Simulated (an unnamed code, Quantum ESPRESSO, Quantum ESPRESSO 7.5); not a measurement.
# Band offsets of the AlN/SiC(110) superlattice, 5 + 5 layers, a = 4.302 Å

Aim: valence and conduction offsets of the AlN/SiC(110) superlattice, 5 + 5 layers, a = 4.302 Å from the line-up of mean potentials.

Method: plane-wave DFT, LDA, GBRV ultrasoft pseudopotentials (cross-check by the unnamed code with PAW datasets), in Quantum ESPRESSO 7.5.

### Step 1. The starting structure

The cell holds 20 atoms: 5 Al, 5 N, 5 Si and 5 C. Its edges and angles: a = 4.302 Å, b = 3.042 Å, c = 15.210 Å, α = 90.0°, β = 90.0°, γ = 90.0°. Regions: AlN, 10 atoms (5 Al and 5 N); SiC, 10 atoms (5 Si and 5 C). The structure's axis is c.

Coordinates:

```cif
data_structure
_symmetry_space_group_name_H-M 'P 1'
_symmetry_Int_Tables_number 1
_cell_length_a 4.3020
_cell_length_b 3.0420
_cell_length_c 15.2099
_cell_angle_alpha 90.000
_cell_angle_beta 90.000
_cell_angle_gamma 90.000
_cell_volume 199.04
loop_
_atom_site_label
_atom_site_type_symbol
_atom_site_fract_x
_atom_site_fract_y
_atom_site_fract_z
_atom_site_occupancy
Al1 Al 0.00000 0.00000 0.00000 1
N2 N 0.25000 0.50000 0.00000 1
Al3 Al 0.50000 0.50000 0.10000 1
N4 N 0.75000 0.00000 0.10000 1
Al5 Al 0.00000 0.00000 0.20000 1
N6 N 0.25000 0.50000 0.20000 1
Al7 Al 0.50000 0.50000 0.30000 1
N8 N 0.75000 0.00000 0.30000 1
Al9 Al 0.00000 0.00000 0.40000 1
N10 N 0.25000 0.50000 0.40000 1
Si11 Si 0.50000 0.50000 0.50000 1
C12 C 0.75000 0.00000 0.50000 1
Si13 Si 0.00000 0.00000 0.60000 1
C14 C 0.25000 0.50000 0.60000 1
Si15 Si 0.50000 0.50000 0.70000 1
C16 C 0.75000 0.00000 0.70000 1
Si17 Si 0.00000 0.00000 0.80000 1
C18 C 0.25000 0.50000 0.80000 1
Si19 Si 0.50000 0.50000 0.90000 1
C20 C 0.75000 0.00000 0.90000 1
```

### Step 2. The superlattice in the unnamed code, atoms held

The atoms stay on the ideal cubic sites, so that each half of the superlattice is the very crystal whose bulk edges are computed below.

Input file input.yaml:

```yaml
crystal:
  lattice:
    - [4.302, 0.0, 0.0]
    - [0.0, 3.0419733727, 0.0]
    - [0.0, 0.0, 15.2098668633]
  atoms:
    - { symbol: Al, position: [0.0, 0.0, 0.0] }
    - { symbol: "N", position: [0.25, 0.5, 0.0] }
    - { symbol: Al, position: [0.5, 0.5, 0.1] }
    - { symbol: "N", position: [0.75, 0.0, 0.1] }
    - { symbol: Al, position: [0.0, 0.0, 0.2] }
    - { symbol: "N", position: [0.25, 0.5, 0.2] }
    - { symbol: Al, position: [0.5, 0.5, 0.3] }
    - { symbol: "N", position: [0.75, 0.0, 0.3] }
    - { symbol: Al, position: [0.0, 0.0, 0.4] }
    - { symbol: "N", position: [0.25, 0.5, 0.4] }
    - { symbol: Si, position: [0.5, 0.5, 0.5] }
    - { symbol: C, position: [0.75, 0.0, 0.5] }
    - { symbol: Si, position: [0.0, 0.0, 0.6] }
    - { symbol: C, position: [0.25, 0.5, 0.6] }
    - { symbol: Si, position: [0.5, 0.5, 0.7] }
    - { symbol: C, position: [0.75, 0.0, 0.7] }
    - { symbol: Si, position: [0.0, 0.0, 0.8] }
    - { symbol: C, position: [0.25, 0.5, 0.8] }
    - { symbol: Si, position: [0.5, 0.5, 0.9] }
    - { symbol: C, position: [0.75, 0.0, 0.9] }
kpoints:
  mp_grid: { grid: [6, 8, 1] }
hamiltonian:
  xc: lda
scf:
  occupations: { method: fermi_dirac, width: 0.02 }
  convergence: { dr2_threshold: 1.0e-08 }
output:
  eigenvalues: true
  write_potential: true
  write_density: true
  volumetric_format: npy
checkpoint:
  write: relax.run
  compress: false
  write_wavefunctions: false
```

The run is started by

```console
dft run input.yaml --threads 2 --pin off --max-ram 4096MiB --backend cpu --events-out ev --progress --plain --runs-dir out
```

Numbers of over 12 decimals in the logs are rounded to 6 here.

Log:

```text
Engine: dft, x86_64-unknown-linux-gnu
Pseudopotentials: kind: paw
Pseudopotential: Al, paw, valence charge 3, recommended cutoff 420 eV (normal), Al.paw
Pseudopotential: N, paw, valence charge 5, recommended cutoff 420 eV (normal), N.paw
Pseudopotential: Si, paw, valence charge 4, recommended cutoff 420 eV (normal), Si.paw
Pseudopotential: C, paw, valence charge 4, recommended cutoff 420 eV (normal), C.paw
Functional definition: SPW92
  exchange = slater_x
  correlation = pw_c
Crystal: 20 atoms, lattice volume = 199.045 Å³
Basis set: ecut = 420 eV, 3867 PW (Γ)
Bands: 60, of which v1, the nominal top of the filled ones, is band 40 counted from 1 (39 counted from 0)
Symmetry: 4 space group operations
Space group: Pmm2 (ITA 25), of the structure as read, at distance tolerance 5.8e-5 Å
k-points: 20 of 48 (time reversal used)
Non-local potential: Al, projectors of the file, l = 0: 2, l = 1: 2, l = 2: 1
Non-local potential: N, projectors of the file, l = 0: 2, l = 1: 2, l = 2: 1
Non-local potential: Si, projectors of the file, l = 0: 2, l = 1: 2, l = 2: 2
Non-local potential: C, projectors of the file, l = 0: 2, l = 1: 2, l = 2: 1
PAW form: soft (Blöchl's): semilocal exchange-correlation on the pseudo side does not see the compensation charge
PAW frozen core: Al, regenerated for the run's functional, and the local potential with it (the file was generated under x = pbe(κ = 0.804, μ = 0.219515), c = pbe(β = 0.066725))
PAW frozen core: N, regenerated for the run's functional, and the local potential with it (the file was generated under x = pbe(κ = 0.804, μ = 0.219515), c = pbe(β = 0.066725))
PAW frozen core: Si, regenerated for the run's functional, and the local potential with it (the file was generated under x = pbe(κ = 0.804, μ = 0.219515), c = pbe(β = 0.066725))
PAW frozen core: C, regenerated for the run's functional, and the local potential with it (the file was generated under x = pbe(κ = 0.804, μ = 0.219515), c = pbe(β = 0.066725))
PAW one-centre angular grid: Al, 110 points (default); XC on 64 Gauss nodes
PAW one-centre angular grid: N, 110 points (default); XC on 64 Gauss nodes
PAW one-centre angular grid: Si, 110 points (default); XC on 64 Gauss nodes
PAW one-centre angular grid: C, 110 points (default); XC on 64 Gauss nodes
Initial density: superposition of atomic densities (neutral atoms: chi_scale 0, normalization atom), corrected by the library's trained network
Initial wavefunctions: pseudopotential atomic-orbital guess
Functional: x = slater, c = lda
SCF iter   1: F=—  HF=-8709.278587 eV  |F-HF|=—  |Δ(HF+E_count)|=         —  Δρ=8.37e-3  dr2=2.33e-1  ethr=1.77e-3  ⟨swp⟩=6.5  Hψ=5618  notcnv=0  defer=126
preconditioner: auto → Resta (q_TF=auto, 2.344 Å⁻¹)  ε∞=4.5  [insulator: Δε(μ)=1.542 eV  Ē_g=12.627 eV  σ=0.020 eV  W_gap=1.00  n_scr=38 (ndim 8)  ℏωp=23.5 eV  f_vac=0.000  D(μ)=0.00/eV (n_scr^D=0)  ε∞_Penn≈4.5]
SCF iter   2: F=—  HF=-8709.233257 eV  |F-HF|=—  |Δ(HF+E_count)|=   4.53e-2  Δρ=3.75e-3  dr2=7.43e-2  ethr=2.92e-4  ⟨swp⟩=1.8  Hψ=1434  notcnv=0  defer=232
SCF iter   3: F=—  HF=-8709.217411 eV  |F-HF|=—  |Δ(HF+E_count)|=   1.58e-2  Δρ=8.50e-4  dr2=1.08e-2  ethr=9.29e-5  ⟨swp⟩=2.4  Hψ=1413  notcnv=0  defer=272
SCF iter   4: F=—  HF=-8709.214754 eV  |F-HF|=—  |Δ(HF+E_count)|=   2.66e-3  Δρ=2.92e-4  dr2=5.14e-4  ethr=1.35e-5  ⟨swp⟩=2.1  Hψ=1377  notcnv=0  defer=272
SCF iter   5: F=—  HF=-8709.214627 eV  |F-HF|=—  |Δ(HF+E_count)|=   1.28e-4  Δρ=6.37e-5  dr2=9.42e-6  ethr=6.42e-7  ⟨swp⟩=2.0  Hψ=1506  notcnv=0  defer=272
SCF iter   6: F=—  HF=-8709.214703 eV  |F-HF|=—  |Δ(HF+E_count)|=   7.67e-5  Δρ=1.43e-5  dr2=3.49e-7  ethr=1.18e-8  ⟨swp⟩=2.0  Hψ=1678  notcnv=0  defer=272
SCF iter   7: F=—  HF=-8709.214703 eV  |F-HF|=—  |Δ(HF+E_count)|=   5.06e-8  Δρ=3.53e-6  dr2=2.49e-8  ethr=4.36e-10  ⟨swp⟩=2.0  Hψ=1699  notcnv=0  defer=272
SCF iter   8: F=-8709.214703 eV  HF=-8709.214703 eV  |F-HF|=9.40e-10  |Δ(HF+E_count)|=   5.50e-9  Δρ=8.14e-7  dr2=1.40e-9  ethr=1.25e-11  ⟨swp⟩=13.6  Hψ=5502  notcnv=0
SCF 1 converged in 8 iterations: F = -8709.214703 eV  dr2 = 1.40e-9
  greatest PAW one-centre occupation: 0.784 electrons in one spin orbital (limit 2), on the N atom at site 7 (counted from 0), in its partial waves of l = 0
SCF converged after 8 iterations
Free energy (F): -8709.214703 eV
Harris-Foulkes:  -8709.214703 eV  (|F-HF|=9.40e-10)
Internal energy: -8709.214703 eV  (E = F + TS)
E sigma→0 (E₀):  -8709.214703 eV
Fermi energy:    9.946749 eV
--- Per-component energies (eV) ---
  E_band       = 233.442016
  E_kinetic    = 1493.304119
  E_local      = -1618.004512  (includes V_loc(G=0)·N_el)
  E_nonlocal   = 561.938629
  E_hartree    = 533.536841
  E_xc         = -1032.547945
  E_vxc        = -1092.330265  (∫ρ·V_xc dr)
  E_paw        = -5702.666467  (= ΣΔE_a)
  E_vpaw       = -178.540516  (= ΣTr[D̂ρ^β])
  E_aug_tail   = 0.000529  (compensation charges beyond the density's cutoff)
  E_ewald      = -2946.190517
  E_core_change = 1.414619  (= ΣΔE_core)
  E_smearing   = -0.000000  (= −TS)
  E_closure    = -0.000000  (closes the sum)
  Σ components = -8709.214703   (vs F -8709.214703, Δ=0.00e0)
--- Band table (eV; the first three rows and the last of 20) ---
  k-point 0: bands = [... 36 lower, 8.7150, 8.9434, 8.9458, 9.2224, 10.6711, 12.0740, 12.0880, 13.0784, ... 16 higher]
  k-point 1: bands = [... 36 lower, 8.1185, 8.3593, 8.6449, 8.7622, 11.3933, 12.9191, 12.9314, 13.5107, ... 16 higher]
  k-point 2: bands = [... 36 lower, 7.3193, 7.3278, 7.8163, 8.7099, 12.5009, 12.7646, 12.8114, 13.3522, ... 16 higher]
  k-point 19: bands = [... 36 lower, 7.4636, 7.8057, 8.0910, 8.3198, 13.7557, 13.9748, 14.1359, 14.2545, ... 16 higher]
```

Run time: 9.3 s. Hardware: 2 threads of Intel Xeon Platinum 8375C at 2.90GHz (Ice Lake), shared host; peak memory 0.57 GiB; 17 s of CPU time.

Numbers from this step:

| Quantity | Value |
| --- | --- |
| free energy | -8709.2147 eV |
| Fermi energy | 9.947 eV |
| gap by band count | 1.449 eV |
| symmetry operations | 4 |

### Step 3. Self-consistent run of bulk AlN

Each bulk is run alone at the common lattice constant, to place its band edges against its own mean potential.

Level of this step: plane-wave DFT, LDA, GBRV ultrasoft pseudopotentials (Quantum ESPRESSO 7.5).

System of this step: AlN, zinc blende at a = 4.302 Å. Symmetry: F-43m, No. 216, cubic system. The conventional cell has a = 4.302 Å, b = 4.302 Å, c = 4.302 Å, α = 90.00°, β = 90.00°, γ = 90.00°. Nearest to Al lie 4 N at 1.86 Å. Nearest to N lie 4 Al at 1.86 Å. Farther neighbours and most contacts between anions are not listed.

Input file a.in:

```
&control
  prefix = 'a'
  outdir = './out'
  pseudo_dir = './pseudo'
  calculation = 'scf'
  tprnfor = .true.
/
&system
  ibrav = 0
  nat = 4
  ntyp = 2
  ecutwfc = 40
  ecutrho = 200
  occupations = 'smearing'
  smearing = 'fd'
  degauss = 0.002
/
&electrons
  conv_thr = 1e-07
  mixing_beta = 0.5
  electron_maxstep = 120
/
ATOMIC_SPECIES
  Al  26.9815  al_lda_v1.uspp.F.UPF
  N   14.0070  n_lda_v1.2.uspp.F.UPF
CELL_PARAMETERS angstrom
  4.30200000000000 0.00000000000000 0.00000000000000
  0.00000000000000 3.04197337266453 0.00000000000000
  0.00000000000000 0.00000000000000 3.04197337266453
ATOMIC_POSITIONS crystal
  Al  0.000000000000 0.000000000000 0.000000000000
  N   0.250000000000 0.500000000000 0.000000000000
  Al  0.500000000000 0.500000000000 0.500000000000
  N   0.750000000000 0.000000000000 0.500000000000
K_POINTS automatic
  6 8 8 0 0 0
```

The run is started by

```console
OMP_NUM_THREADS=1 mpirun -n 2 pw.x -nk 2 -in a.in > a.out
```

Log:

```text
Program PWSCF v.7.5 starts
[citation notice left out]

     Parallel version (MPI & OpenMP), running on       2 processor cores
     Number of MPI processes:                 2
     Threads/MPI process:                     1

     MPI processes distributed on     1 nodes
[...]
Current dimensions of program PWSCF are:
     Max number of different atomic species (ntypx) = 10
     Max number of k-points (npk) =  40000
     Max angular momentum in pseudopotentials (lmaxx) =  4
     Found identity + ( -0.5000 -0.5000 -0.5000) symmetry
     This is a supercell, fractional translations are disabled
     Message from routine setup:
     using ibrav=0 with symmetry is DISCOURAGED, use correct ibrav instead

     K-points division:     npool     =       2
     Subspace diagonalization in iterative solution of the eigenvalue problem:
     a serial algorithm will be used

     G-vector sticks info
     --------------------
     sticks:   dense  smooth     PW     G-vecs:    dense   smooth      PW
     Sum         741     599    195                12809     9189    1715

     Using Slab Decomposition

     bravais-lattice index     =            0
     lattice parameter (alat)  =       8.1296  a.u.
     unit-cell volume          =     268.6444 (a.u.)^3
     number of atoms/cell      =            4
     number of atomic types    =            2
     number of electrons       =        16.00
     number of Kohn-Sham states=           12
     kinetic-energy cutoff     =      40.0000  Ry
     charge density cutoff     =     200.0000  Ry
     scf convergence threshold =      1.0E-07
     mixing beta               =       0.5000
     number of iterations used =            8  plain     mixing
     Exchange-correlation= SLA  PZ   NOGX NOGC
                           (   1   1   0   0   0   0   0)

     celldm(1)=   8.129602  celldm(2)=   0.000000  celldm(3)=   0.000000
     celldm(4)=   0.000000  celldm(5)=   0.000000  celldm(6)=   0.000000

     crystal axes: (cart. coord. in units of alat)
               a(1) = (   1.000000   0.000000   0.000000 )
               a(2) = (   0.000000   0.707107   0.000000 )
               a(3) = (   0.000000   0.000000   0.707107 )

     reciprocal axes: (cart. coord. in units 2 pi/alat)
               b(1) = (  1.000000  0.000000  0.000000 )
               b(2) = (  0.000000  1.414214  0.000000 )
               b(3) = (  0.000000  0.000000  1.414214 )

     PseudoPot. # 1 for Al read from file:
     ./pseudo/al_lda_v1.uspp.F.UPF
     Pseudo is Ultrasoft + core correction, Zval =  3.0
     Generated by new atomic code, or converted to UPF format
     Using radial grid of  893 points,  3 beta functions with:
                l(1) =   0
                l(2) =   1
                l(3) =   2
     Q(r) pseudized with  8 coefficients,  rinner =    0.900   0.900   0.900
                                                       0.900   0.900

     PseudoPot. # 2 for N  read from file:
     ./pseudo/n_lda_v1.2.uspp.F.UPF
     Pseudo is Ultrasoft + core correction, Zval =  5.0
     Generated by new atomic code, or converted to UPF format
     Using radial grid of  729 points,  4 beta functions with:
                l(1) =   0
                l(2) =   0
                l(3) =   1
                l(4) =   1
     Q(r) pseudized with  8 coefficients,  rinner =    0.900   0.900   0.900

     atomic species   valence    mass     pseudopotential
     Al                3.00    26.98150     Al( 1.00)
     N                 5.00    14.00700     N ( 1.00)

      8 Sym. Ops. (no inversion) found

   Cartesian axes

     site n.     atom                  positions (alat units)
         1        Al     tau(   1) = (   0.0000000   0.0000000   0.0000000  )
         2        N      tau(   2) = (   0.2500000   0.3535534   0.0000000  )
         3        Al     tau(   3) = (   0.5000000   0.3535534   0.3535534  )
         4        N      tau(   4) = (   0.7500000   0.0000000   0.3535534  )

     number of k points=    60  Fermi-Dirac smearing, width (Ry)=  0.0020
                       cart. coord. in units 2pi/alat
        k(    1) = (   0.0000000   0.0000000   0.0000000), wk =   0.0052083
        k(    2) = (   0.0000000   0.0000000   0.1767767), wk =   0.0208333
        k(    3) = (   0.0000000   0.0000000   0.3535534), wk =   0.0208333
        k(    4) = (   0.0000000   0.0000000   0.5303301), wk =   0.0208333
        k(    5) = (   0.0000000   0.0000000  -0.7071068), wk =   0.0104167
        k(    6) = (   0.0000000   0.1767767   0.1767767), wk =   0.0208333
        k(    7) = (   0.0000000   0.1767767   0.3535534), wk =   0.0416667
        k(    8) = (   0.0000000   0.1767767   0.5303301), wk =   0.0416667
        k(    9) = (   0.0000000   0.1767767  -0.7071068), wk =   0.0208333
        k(   10) = (   0.0000000   0.3535534   0.3535534), wk =   0.0208333
[...]
k(   60) = (  -0.5000000  -0.7071068  -0.7071068), wk =   0.0052083

     Dense  grid:    12809 G-vectors     FFT dimensions: (  40,  25,  25)

     Smooth grid:     9189 G-vectors     FFT dimensions: (  36,  24,  24)

     Initial potential from superposition of free atoms

     starting charge      15.9956, renormalised to      16.0000
     Starting wfcs are   16 randomized atomic wfcs

     Self-consistent Calculation

     iteration #  1     ecut=    40.00 Ry     beta= 0.50
     Davidson diagonalization with overlap
     ethr =  1.00E-02,  avg # of iterations =  3.9

     total energy              =     -53.66375595 Ry
     estimated scf accuracy    <       1.24835515 Ry

     iteration #  2     ecut=    40.00 Ry     beta= 0.50
[...]
total energy              =     -54.02009816 Ry
     estimated scf accuracy    <       0.14532228 Ry

     iteration #  3     ecut=    40.00 Ry     beta= 0.50
[...]
total energy              =     -54.03635180 Ry
     estimated scf accuracy    <       0.00845586 Ry

     iteration #  4     ecut=    40.00 Ry     beta= 0.50
[...]
c_bands:  1 eigenvalues not converged
[...]
total energy              =     -54.03761535 Ry
     estimated scf accuracy    <       0.00362662 Ry

     iteration #  5     ecut=    40.00 Ry     beta= 0.50
[...]
total energy              =     -54.03783934 Ry
     estimated scf accuracy    <       0.00034474 Ry

     iteration #  6     ecut=    40.00 Ry     beta= 0.50
[...]
total energy              =     -54.03785304 Ry
     estimated scf accuracy    <       0.00006123 Ry

     iteration #  7     ecut=    40.00 Ry     beta= 0.50
[...]
total energy              =     -54.03786220 Ry
     estimated scf accuracy    <       0.00000174 Ry

     iteration #  8     ecut=    40.00 Ry     beta= 0.50
[...]
End of self-consistent calculation

          k = 0.0000 0.0000 0.0000 (  1125 PWs)   bands (ev):

    -8.0168  -5.0161   2.0141   5.2594   5.2594   7.1564   7.1564   7.1564
    10.3934  11.7607  15.7658  19.8136

          k = 0.0000 0.0000 0.1768 (  1135 PWs)   bands (ev):

    -7.8517  -5.0005   2.1919   4.5194   5.3727   6.3776   6.9724   7.1537
    11.0538  12.4209  16.3304  19.4189

          k = 0.0000 0.0000 0.3536 (  1132 PWs)   bands (ev):

    -7.3782  -5.0292   2.6968   3.2766   4.8906   5.6893   6.4210   7.1089
    12.2978  13.6313  17.3659  18.7766

          k = 0.0000 0.0000 0.5303 (  1152 PWs)   bands (ev):

    -6.6723  -5.2925   2.4855   3.5052   3.5382   5.5555   6.1366   6.9387
    13.6852  14.7826  17.3282  17.5592

          k = 0.0000 0.0000-0.7071 (  1148 PWs)   bands (ev):

    -5.8947  -5.8947   2.6073   2.6073   4.5293   4.5293   6.5956   6.5956
    15.0432  15.0432  16.6430  16.6430

          k = 0.0000 0.1768 0.1768 (  1140 PWs)   bands (ev):

    -7.6891  -4.9800   2.3660   4.6048   4.6979   6.0395   6.8223   6.8224
    11.6942  12.9024  16.8486  18.9116

[...]
the Fermi energy is     9.4452 ev

!    total energy              =     -54.03786277 Ry
     estimated scf accuracy    <       0.00000003 Ry
     smearing contrib. (-TS)   =      -0.00000000 Ry
     internal energy E=F+TS    =     -54.03786277 Ry

     The total energy is F=E-TS. E is the sum of the following terms:
     one-electron contribution =      -1.08377605 Ry
     hartree contribution      =      11.00570500 Ry
     xc contribution           =     -19.69110690 Ry
     ewald contribution        =     -44.26868483 Ry

     convergence has been achieved in   8 iterations

     Forces acting on atoms (cartesian axes, Ry/au):

     atom    1 type  1   force =     0.00000000    0.00000000    0.00000000
     atom    2 type  2   force =     0.00000188    0.00000000    0.00000000
     atom    3 type  1   force =     0.00000000    0.00000000    0.00000000
     atom    4 type  2   force =    -0.00000188    0.00000000    0.00000000

     Total force =     0.000003     Total SCF correction =     0.000025
     SCF correction compared to forces is large: reduce conv_thr to get better values

[...]
=------------------------------------------------------------------------------=
   JOB DONE.
=------------------------------------------------------------------------------=
```

Hardware: 2 MPI ranks.

Numbers from this step:

```
free energy  : -735.2226 eV
Fermi energy : 9.445 eV
```

The run needed 8 iterations to bring the estimated error under 1e-07 Ry.

(Part 1 of 7 ends here.)

[Logs are printed without paths, hosts, clocks, repeated set-up lines and the standing remarks that a program may print on its own settings, such as how far it seeks lower states.]

[Hosts, paths, dates, database ids (printed as entryN), source tags and the programs' standing remarks are cut or masked in the printed files.]

[Maps of the electrostatic potential energy from the unnamed code leave out the sawtooth potential of an applied field or a dipole correction, so their vacuum need not be flat; planar profiles and work functions include it.]
